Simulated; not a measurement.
# Electron–phonon scattering in TiInPt in the AlB2 type

Wanted: the electron–phonon coupling λ, α²F(ω) and the phonon-limited resistivity of TiInPt in the AlB2 type, on meshes from cheap to dear.

Program: an electronic-structure code. Level of theory: DFT PBE, scalar-relativistic, plane waves, PAW. Results are calculated unless marked as measured.

Most raw output is cut from this account.

The structure was built from a prototype and need not be the compound's stable phase.

### 1. The starting structure

The structure is hexagonal, space group P-6m2 (No. 187). The conventional cell has a = 4.014 Å, b = 4.014 Å, c = 4.215 Å, α = 90.00°, β = 90.00°, γ = 120.00°. Nearest to Ti lie 6 Pt at 3.13 Å and 6 In at 3.13 Å. In has 3 Pt at 2.32 Å and 6 Ti at 3.13 Å nearest. Nearest to Pt lie 3 In at 2.32 Å and 6 Ti at 3.13 Å. Farther neighbours are not listed.

Coordinates:

```cif
data_structure
_symmetry_space_group_name_H-M 'P 1'
_symmetry_Int_Tables_number 1
_cell_length_a 4.0140
_cell_length_b 4.0140
_cell_length_c 4.2148
_cell_angle_alpha 90.000
_cell_angle_beta 90.000
_cell_angle_gamma 120.000
_cell_volume 58.81
loop_
_atom_site_label
_atom_site_type_symbol
_atom_site_fract_x
_atom_site_fract_y
_atom_site_fract_z
_atom_site_occupancy
Ti1 Ti 0.00000 0.00000 0.00000 1
In2 In 0.33333 0.66667 0.50000 1
Pt3 Pt 0.66667 0.33333 0.50000 1
```

### 2. Rough relaxation

Large forces or a large pressure at the start call for a first relaxation with loose thresholds.

Contents of input.yaml:

```yaml
crystal:
  lattice:
    - [4.01404, 0.0, 0.0]
    - [-2.00702, 3.47626, 0.0]
    - [0.0, 0.0, 4.21475]
  atoms:
    - { symbol: Ti, position: [0.0, 0.0, 0.0] }
    - { symbol: In, position: [0.33333333, 0.66666667, 0.5] }
    - { symbol: Pt, position: [0.66666667, 0.33333333, 0.5] }
kpoints:
  mp_grid: { grid: [6, 6, 6] }
hamiltonian:
  xc: pbe
scf:
  occupations: { method: gaussian, width: 0.1 }
output:
  forces: true
  stress: true
  eigenvalues: true
relax:
  adjacent_minimum: "off"
  f_tol: 0.05
  max_steps: 80
  cell: { stress_tol: 0.5 }
```

Command:

```bash
> dft run input.yaml --threads 4 --pin off --max-ram 10240MiB --backend cpu --events-out ev --progress --plain --runs-dir out
```

Run time: 21 s. Hardware: 4 threads of Arm Neoverse V1, shared host; peak memory 0.42 GiB; 73 s of CPU time.

Step by step:

```
step  energy less that of the first step (eV)  largest force component (eV/Å)  pressure (GPa)  volume (Å³)
   1                                   0.0000                          0.0000           24.37        58.81
   2                                  -1.1135                          0.0000            5.87        63.32
   3                                  -1.6634                          0.0000            0.91        63.03
   4                                  -2.1209                          0.0000           -1.42        61.58
   5                                  -2.4992                          0.0000           -1.94        59.51
   6                                  -2.8036                          0.0000           -1.11        57.05
   7                                  -3.0270                          0.0000            0.39        54.55
   8                                  -3.1809                          0.0000            2.60        52.24
   9                                  -3.1886                          0.0000            1.08        52.41
  10                                  -3.1947                          0.0000           -0.11        52.93
 11*                                  -3.2202                          0.0000            0.82        52.93
  12                                  -3.2214                          0.0000           -0.01        53.21
 13*                                  -3.2215                          0.0000           -0.01        53.21
```

Relaxation steps marked * repeat the geometry before them on a plane-wave basis chosen anew for their cell, so energy and pressure can jump there.

Forces are held to the 12 operations that the run works with; a distortion that breaks them can't arise in this run.

```
     cell as run  before  after   change
           a (Å)   4.014  4.619  +15.1 %
           b (Å)   4.014  4.619  +15.1 %
           c (Å)   4.215  2.879  -31.7 %
volume (Å³/atom)   19.60  17.74   -9.5 %
```

The relaxed structure:

```xyz
3
Lattice="4.6195 0.0000 0.0000 -2.3097 4.0006 0.0000 0.0000 0.0000 2.8789" Properties=species:S:1:pos:R:3 pbc="T T T"
Ti    0.0000    0.0000    0.0000
In    0.0000    2.6671    1.4395
Pt    2.3097    1.3335    1.4395
```

Numbers from this step:

```
pressure          : -0.009755 GPa
volume per atom   : 17.74 Å³
metallic on mesh  : yes
gap on the k-mesh : 0 eV
```

The largest force is now zero by symmetry and the largest stress component 0.039 GPa.

### 3. Relaxation

Lattice constant and positions set the bands and the force constants, so the cell is relaxed first.

input.yaml, the sections that differ from step 2:

```yaml
crystal:
  lattice:
    - [4.6194981441, 0.0, 0.0]
    - [-2.309749072, 4.0006027455, 0.0]
    - [0.0, 0.0, 2.8789447025]
  atoms:
    - { symbol: Ti, position: [0.0, 0.0, 0.0] }
    - { symbol: In, position: [0.3333333333, 0.6666666667, 0.5] }
    - { symbol: Pt, position: [0.6666666667, 0.3333333333, 0.5] }
kpoints:
  mp_grid: { grid: [9, 9, 10] }
relax:
  adjacent_minimum: "off"
  f_tol: 0.005
  max_steps: 80
  cell: { stress_tol: 0.05 }
# hamiltonian, scf, output: as in step 2
```

It took 14 s on 4 threads; peak memory 0.48 GiB.

Little changed from the start: no atom moved by 0.005 Å and no cell edge by 0.1 %.

This step gave:

```yaml
pressure: -7.10e-4 GPa
volume_per_atom: 17.70 Å³
```

The largest force is now zero by symmetry and the largest stress component 0.0014 GPa.

### 4. Relaxing tightly for phonons

No force is left; the cell is relaxed once more with another smearing and tight thresholds.

Contents of input.yaml:

```yaml
crystal:
  lattice:
    - [4.6162263746, 0.0, 0.0]
    - [-2.3081131873, 3.99776931, 0.0]
    - [0.0, 0.0, 2.8776679083]
  atoms:
    - { symbol: Ti, position: [0.0, 0.0, 0.0] }
    - { symbol: In, position: [0.3333333333, 0.6666666667, 0.5] }
    - { symbol: Pt, position: [0.6666666667, 0.3333333333, 0.5] }
kpoints:
  mp_grid: { grid: [6, 6, 10] }
hamiltonian:
  xc: pbe
scf:
  occupations: { method: methfessel_paxton, width: 0.2 }
output:
  forces: true
  stress: true
  eigenvalues: true
relax:
  adjacent_minimum: "off"
  f_tol: 0.001
  max_steps: 60
  cell: { stress_tol: 0.01 }
```

Elapsed: 8 s, on 4 threads; peak memory 0.45 GiB.

Little changed from the start: no atom moved by 0.005 Å and no cell edge by 0.1 %.

Numbers from this step:

* pressure: 5.64e-5 GPa

The largest force is now zero by symmetry and the largest stress component 0.0035 GPa, small enough for phonons.

### 5. Phonons: q 2×2×2, k 4×4×6

Before any scattering is computed, the phonons show whether the structure is a minimum.

Contents of input.yaml:

```yaml
crystal:
  lattice:
    - [4.6175996369, 0.0, 0.0]
    - [-2.3087998185, 3.9989585901, 0.0]
    - [0.0, 0.0, 2.8760954012]
  atoms:
    - { symbol: Ti, position: [0.0, 0.0, 0.0] }
    - { symbol: In, position: [0.3333333333, 0.6666666667, 0.5] }
    - { symbol: Pt, position: [0.6666666667, 0.3333333333, 0.5] }
kpoints:
  mp_grid: { grid: [4, 4, 6] }
hamiltonian:
  xc: pbe
scf:
  occupations: { method: methfessel_paxton, width: 0.2 }
output:
  eigenvalues: true
phonons:
  method: dfpt
  qmesh: [2, 2, 2]
  temperatures: { t_max: 1000, t_step: 50 }
  qpath:
    path:
      - [[0.0, 0.0, 0.0], [0.5, 0.0, 0.0], [0.33333333, 0.33333333, 0.0], [0.0, 0.0, 0.0], [0.0, 0.0, 0.5], [0.5, 0.0, 0.5], [0.33333333, 0.33333333, 0.5], [0.0, 0.0, 0.5]]
      - [[0.5, 0.0, 0.5], [0.5, 0.0, 0.0]]
      - [[0.33333333, 0.33333333, 0.5], [0.33333333, 0.33333333, 0.0]]
    npoints: 10
```

It took 40 s on 4 threads; peak memory 0.54 GiB.

This step gave:

| Property | Result |
| --- | --- |
| zero point energy | 0.07501 eV/cell |
| share of imaginary modes in the plain interpolation between solved wavevectors | 0 |
| highest frequency, solved or plainly interpolated | 234.1 cm⁻¹ |
| Debye temperature (second moment) | 271 K |

Solved on the 2×2×2 mesh alone; all other wavevectors are interpolated. The phonon branches at the labelled points (cm⁻¹):

```
    point  branch 1  branch 2  branch 3  branch 4  branch 5  branch 6  branch 7  branch 8  branch 9
        Γ         0         0         0        44       143       165       165       212       212
  halfway        26        34        48        80       137       145       152       208       219
        M        25        42        60        91       129       145       150       195       223
  halfway        24        43        62        96       126       128       162       200       220
        K        24        45        63       107       107       126       169       204       215
  halfway        27        37        50        89       135       142       149       208       218
        Γ         0         0         0        44       143       165       165       212       212
  halfway        26        26        84       132       160       160       194       200       200
        A        45        45       113       153       153       183       187       187       234
  halfway        51        80       117       154       154       173       184       190       225
        L        56       104       120       156       156       160       185       192       214
  halfway        44       114       120       152       160       161       184       187       215
        H        32       120       122       152       162       162       182       184       215
  halfway        48        90       118       153       156       170       184       190       223
        A        45        45       113       153       153       183       187       187       234
jump to L        56       104       120       156       156       160       185       192       214
  halfway        49        86        96       131       148       154       164       195       210
        M        25        42        60        91       129       145       150       195       223
jump to H        32       120       122       152       162       162       182       184       215
  halfway        33        87       114       125       131       165       166       199       204
        K        24        45        63       107       107       126       169       204       215
```

Lowest modes at the softest wavevector of the mesh. The modes at q = (0.000, 0.500, 0.000) (shares of kinetic energy by element, %):

```
mode  frequency (cm⁻¹)  Ti %  In %  Pt %
   1              24.9     0     0   100
   2              42.1     4    34    62
   3              59.9     4    96     0
   4              90.9    14    15    71
   5             128.7    96     4     0
   6             145.2    64    14    22
```

Displacements in mode 1 (24.9 cm⁻¹), the largest set to 1, in the home cell:
```
Ti1  0.00  0.00 -0.01
In2  0.00  0.00 -0.08
Pt3  0.00  0.00  1.00
```

Displacements in mode 2 (42.1 cm⁻¹), the largest set to 1, in the home cell:
```
Ti1 -0.50  0.00  0.00
In2  0.96  0.00  0.00
Pt3  1.00  0.00  0.00
```

Among the solved wavevectors the lowest mode, translations apart, is 24.9 cm⁻¹, so these are real on this k mesh.

### 6. Resistivity: q 2×2×2, k 4×4×6, scattering 8×8×8

The cheapest meshes give a first estimate and the cost of a run.

input.yaml, as its differences from that of step 5:

```diff
@@ -27 +27,6 @@
     npoints: 10
+  electrical_resistivity:
+    mesh: [8, 8, 8]
+    temperatures: [20.0, 50.0, 77.0, 100.0, 150.0, 200.0, 300.0, 400.0, 600.0, 800.0]
+  superconductivity: { mesh: [8, 8, 8], eliashberg_equations: false }
+  electron_occupations: "off"
```

It took 79 s on 4 threads; peak memory 0.7 GiB.

This step gave:

- resistivity at 300 K: 50.58 μΩ cm, mean of the axes
- coupling constant λ: 0.5274
- density of states at the Fermi level: 0.9194 states/eV a spin and cell
- log mean phonon energy ħω_log: 10.47 meV
- transport coupling constant λ_tr: 0.5907, 0.5907, 0.67 (xx, yy, zz)
- Drude plasma energy: 3.305, 3.305, 5.407 eV (xx, yy, zz)
- resistivity times mean free path: 21.47, 21.47, 7.379 × 10⁻¹⁶ Ω m² (xx, yy, zz)
- second-moment phonon energy ħω₂: 15.11 meV

Eliashberg function α²F against phonon energy; read off at these points:

```
phonon energy (meV)      α²F   α²F tr
               0.50        0        0
               1.00   9.1e-5        0
               1.50   5.3e-4   2.2e-4
               2.00  0.00169   7.3e-4
               2.50  0.00460  0.00238
               3.00   0.0222   0.0319
               3.50   0.0820    0.124
               4.00   0.0737    0.111
               4.50    0.152    0.189
               4.88    0.203    0.260
               5.00    0.199    0.249
               5.50    0.180    0.207
               6.00    0.142    0.152
               6.50   0.0725   0.0841
               7.00   0.0356   0.0422
               7.50   0.0361   0.0440
               8.00   0.0367   0.0453
               8.50   0.0370   0.0462
               9.00   0.0373   0.0474
               9.50   0.0406   0.0518
              10.00   0.0474   0.0616
              10.50   0.0591   0.0795
              11.00   0.0765    0.103
              11.50   0.0934    0.120
              12.00    0.113    0.145
              12.50   0.0977    0.120
              13.00   0.0666   0.0766
              13.50   0.0695   0.0720
              14.00   0.0888   0.0739
              14.50   0.0939   0.0755
              15.00   0.0392   0.0532
              15.50   0.0392   0.0635
              16.00   0.0755    0.128
              16.50    0.115    0.181
              17.00    0.135    0.193
              17.50    0.160    0.215
              18.00    0.199    0.246
              18.50    0.387    0.432
              18.93    0.845    0.923
              19.00    0.804    0.883
              19.50    0.332    0.373
              20.00    0.236    0.269
              20.50    0.320    0.349
              21.00    0.287    0.271
              21.50    0.263    0.227
              22.00    0.212    0.169
              22.50    0.181    0.135
              23.00   0.0894   0.0705
              23.50   0.0606   0.0465
              24.00   0.0605   0.0546
              24.37    0.168    0.189
              24.50    0.162    0.192
              25.00    0.121    0.154
              25.50   0.0936    0.111
              26.00    0.265    0.221
              26.50    0.158    0.128
              27.00   0.0977   0.0930
              27.50   0.0506   0.0424
              28.00   0.0282   0.0219
              28.50   0.0135   0.0103
```

By its own test the run is not converged in the mesh. λ = 0.527 and 50.6 μΩ cm at 300 K. The run's own test puts 75 % between its two finest meshes on the component of the resistivity at 300 K that moves most, so it is not converged. By the run's own test λ moves by 39 % between its two finest scattering meshes.

### 7. Resistivity: q 3×3×2, k 6×6×8, scattering 8×8×12

The next rung changes the q mesh, which sets the reach of the force constants and couplings; the k mesh of the density and its response; the scattering mesh, which samples the Fermi surface.

input.yaml, the sections that differ from step 6:

```yaml
kpoints:
  mp_grid: { grid: [6, 6, 8] }
phonons:
  method: dfpt
  qmesh: [3, 3, 2]
  temperatures: { t_max: 1000, t_step: 50 }
  qpath:
    path:
      - [[0.0, 0.0, 0.0], [0.5, 0.0, 0.0], [0.33333333, 0.33333333, 0.0], [0.0, 0.0, 0.0], [0.0, 0.0, 0.5], [0.5, 0.0, 0.5], [0.33333333, 0.33333333, 0.5], [0.0, 0.0, 0.5]]
      - [[0.5, 0.0, 0.5], [0.5, 0.0, 0.0]]
      - [[0.33333333, 0.33333333, 0.5], [0.33333333, 0.33333333, 0.0]]
    npoints: 10
  electrical_resistivity:
    mesh: [8, 8, 12]
    temperatures: [20.0, 50.0, 77.0, 100.0, 150.0, 200.0, 300.0, 400.0, 600.0, 800.0]
  superconductivity: { mesh: [8, 8, 12] }
# crystal, hamiltonian, scf, output: as in step 6
```

Elapsed: 3.9 min, on 4 threads; peak memory 0.78 GiB.

This step gave:

```yaml
zero_point_energy: 0.07854 eV/cell
highest_frequency_solved_or_plainly_interpolated: 232.3 cm⁻¹
debye_temperature_second_moment: 283 K
resistivity_at_300_k: 41.38 μΩ cm, mean of the axes
coupling_constant_lambda: 0.4521
density_of_states_at_the_fermi_level: 0.8985 states/eV a spin and cell
log_mean_phonon_energy_omega_log: 12.34 meV
transport_coupling_constant_lambda_tr: 0.4833, 0.4833, 0.5279 (xx, yy, zz)
drude_plasma_energy: 3.258, 3.258, 5.556 eV (xx, yy, zz)
resistivity_times_mean_free_path: 21.36, 21.36, 7.135 × 10⁻¹⁶ Ω m² (xx, yy, zz)
second_moment_phonon_energy_omega: 17.29 meV
```

By its own test the run is not converged in the mesh. λ = 0.452 and 41.4 μΩ cm at 300 K, against 0.527 and 50.6 in the run with q 2×2×2, k 4×4×6, scattering 8×8×8 (-14.3 % and -18.2 %). The run's own test puts 27 % between its two finest meshes on the component of the resistivity at 300 K that moves most, more than that change. By the run's own test λ moves by 32 % between its two finest scattering meshes.

### 8. Coupling and resistivity: scattering mesh 12×12×20

The next rung changes the scattering mesh, which samples the Fermi surface.

input.yaml, as its differences from that of step 7:

```diff
@@ -28,4 +28,4 @@
   electrical_resistivity:
-    mesh: [8, 8, 12]
+    mesh: [12, 12, 20]
     temperatures: [20.0, 50.0, 77.0, 100.0, 150.0, 200.0, 300.0, 400.0, 600.0, 800.0]
-  superconductivity: { mesh: [8, 8, 12] }
+  superconductivity: { mesh: [12, 12, 20] }
```

Run time: 4.9 min. Hardware: 4 threads; peak memory 1.4 GiB.

This step gave:

```
resistivity at 300 K                 : 36.91 μΩ cm, mean of the axes
coupling constant λ                  : 0.4422
density of states at the Fermi level : 0.8731 states/eV a spin and cell
log mean phonon energy ħω_log        : 12.53 meV
transport coupling constant λ_tr     : 0.4614, 0.4614, 0.5258 (xx, yy, zz)
Drude plasma energy                  : 3.423, 3.423, 5.626 eV (xx, yy, zz)
resistivity times mean free path     : 20.57, 20.57, 7.041 × 10⁻¹⁶ Ω m² (xx, yy, zz)
second-moment phonon energy ħω₂      : 17.45 meV
```

Solved on the 3×3×2 mesh alone; all other wavevectors are interpolated. Phonon branches along the path, in cm⁻¹:

```
    point  branch 1  branch 2  branch 3  branch 4  branch 5  branch 6  branch 7  branch 8  branch 9
        Γ         0         0         0        41       146       148       148       206       206
  halfway        27        34        49        82       140       146       148       203       215
        M        30        44        61       101       131       147       151       201       223
  halfway        30        44        62       103       127       128       160       202       226
        K        30        46        64       105       113       126       163       204       227
  halfway        29        37        52        90       138       140       152       202       218
        Γ         0         0         0        41       146       148       148       206       206
  halfway        41        41        94       136       163       163       194       200       200
        A        53        53       129       185       185       189       189       190       232
  halfway        54        84       129       169       172       186       191       213       227
        L        56       103       128       163       167       191       193       217       226
  halfway        46       114       128       163       166       188       199       217       225
        H        39       122       127       163       165       182       207       217       224
  halfway        52        93       128       167       169       190       191       215       225
        A        53        53       129       185       185       189       189       190       232
jump to L        56       103       128       163       167       191       193       217       226
  halfway        51        92        99       129       161       163       182       208       215
        M        30        44        61       101       131       147       151       201       223
jump to H        39       122       127       163       165       182       207       217       224
  halfway        37        92       117       129       135       166       194       204       219
        K        30        46        64       105       113       126       163       204       227
```

By its own test the run is not converged in the mesh. λ = 0.442 and 36.9 μΩ cm at 300 K, against 0.452 and 41.4 in the run with q 3×3×2, k 6×6×8, scattering 8×8×12 (-2.2 % and -10.8 %). The run's own test puts 12 % between its two finest meshes on the component of the resistivity at 300 K that moves most, more than that change.

(Continued in part 2 of 2.)

[Logs are printed without paths, hosts, clocks, repeated set-up lines and the standing remarks that a program may print on its own settings, such as how far it seeks lower states.]

[Hosts, paths, dates, database ids (printed as entryN), source tags and the programs' standing remarks are cut or masked in the printed files.]
